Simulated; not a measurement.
InAs wire along [111], 26 atoms a period, H-terminated: electronic bands.

Level of theory: DFT r2SCAN, plane waves, PAW; bands of a perfect wire at the PBE geometry; PAW set soft_1. Run with cutoff 500 eV, 1×1×6 k-mesh, Fermi-Dirac occupations, smearing width 0.05 eV, PAW set soft 1. The program's warnings: k point list ram cut and slots ram shed.

Electronic bands along the path, in eV, zero at the Fermi level; v1 is the highest filled band, c1 the lowest empty one:

| point | v4 | v3 | v2 | v1 | c1 | c2 | c3 | c4 |
| --- | --- | --- | --- | --- | --- | --- | --- | --- |
| Γ | -1.58 | -1.58 | -1.56 | -1.24 | 1.25 | 1.63 | 2.00 | 2.00 |
| halfway | -1.57 | -1.57 | -1.55 | -1.48 | 1.39 | 1.69 | 1.77 | 1.77 |
| Z | -1.70 | -1.58 | -1.58 | -1.54 | 1.55 | 1.59 | 1.60 | 1.75 |

Q: Read off the main features.

The 394 valence electrons fill 197 bands exactly, which allows a gap. The path shows a direct gap of 2.50 eV (valence top at Γ, conduction bottom at Γ).

Cost of the run (SCF and bands, r2SCAN, In13As13H30, 56 atoms, k-mesh 1×1×6, cutoff 500 eV): 67 min of wall time on 4 threads of Arm Neoverse V2, shared host.

[Hosts, paths, dates, database ids (printed as entryN), source tags and the programs' standing remarks are cut or masked in the printed files.]
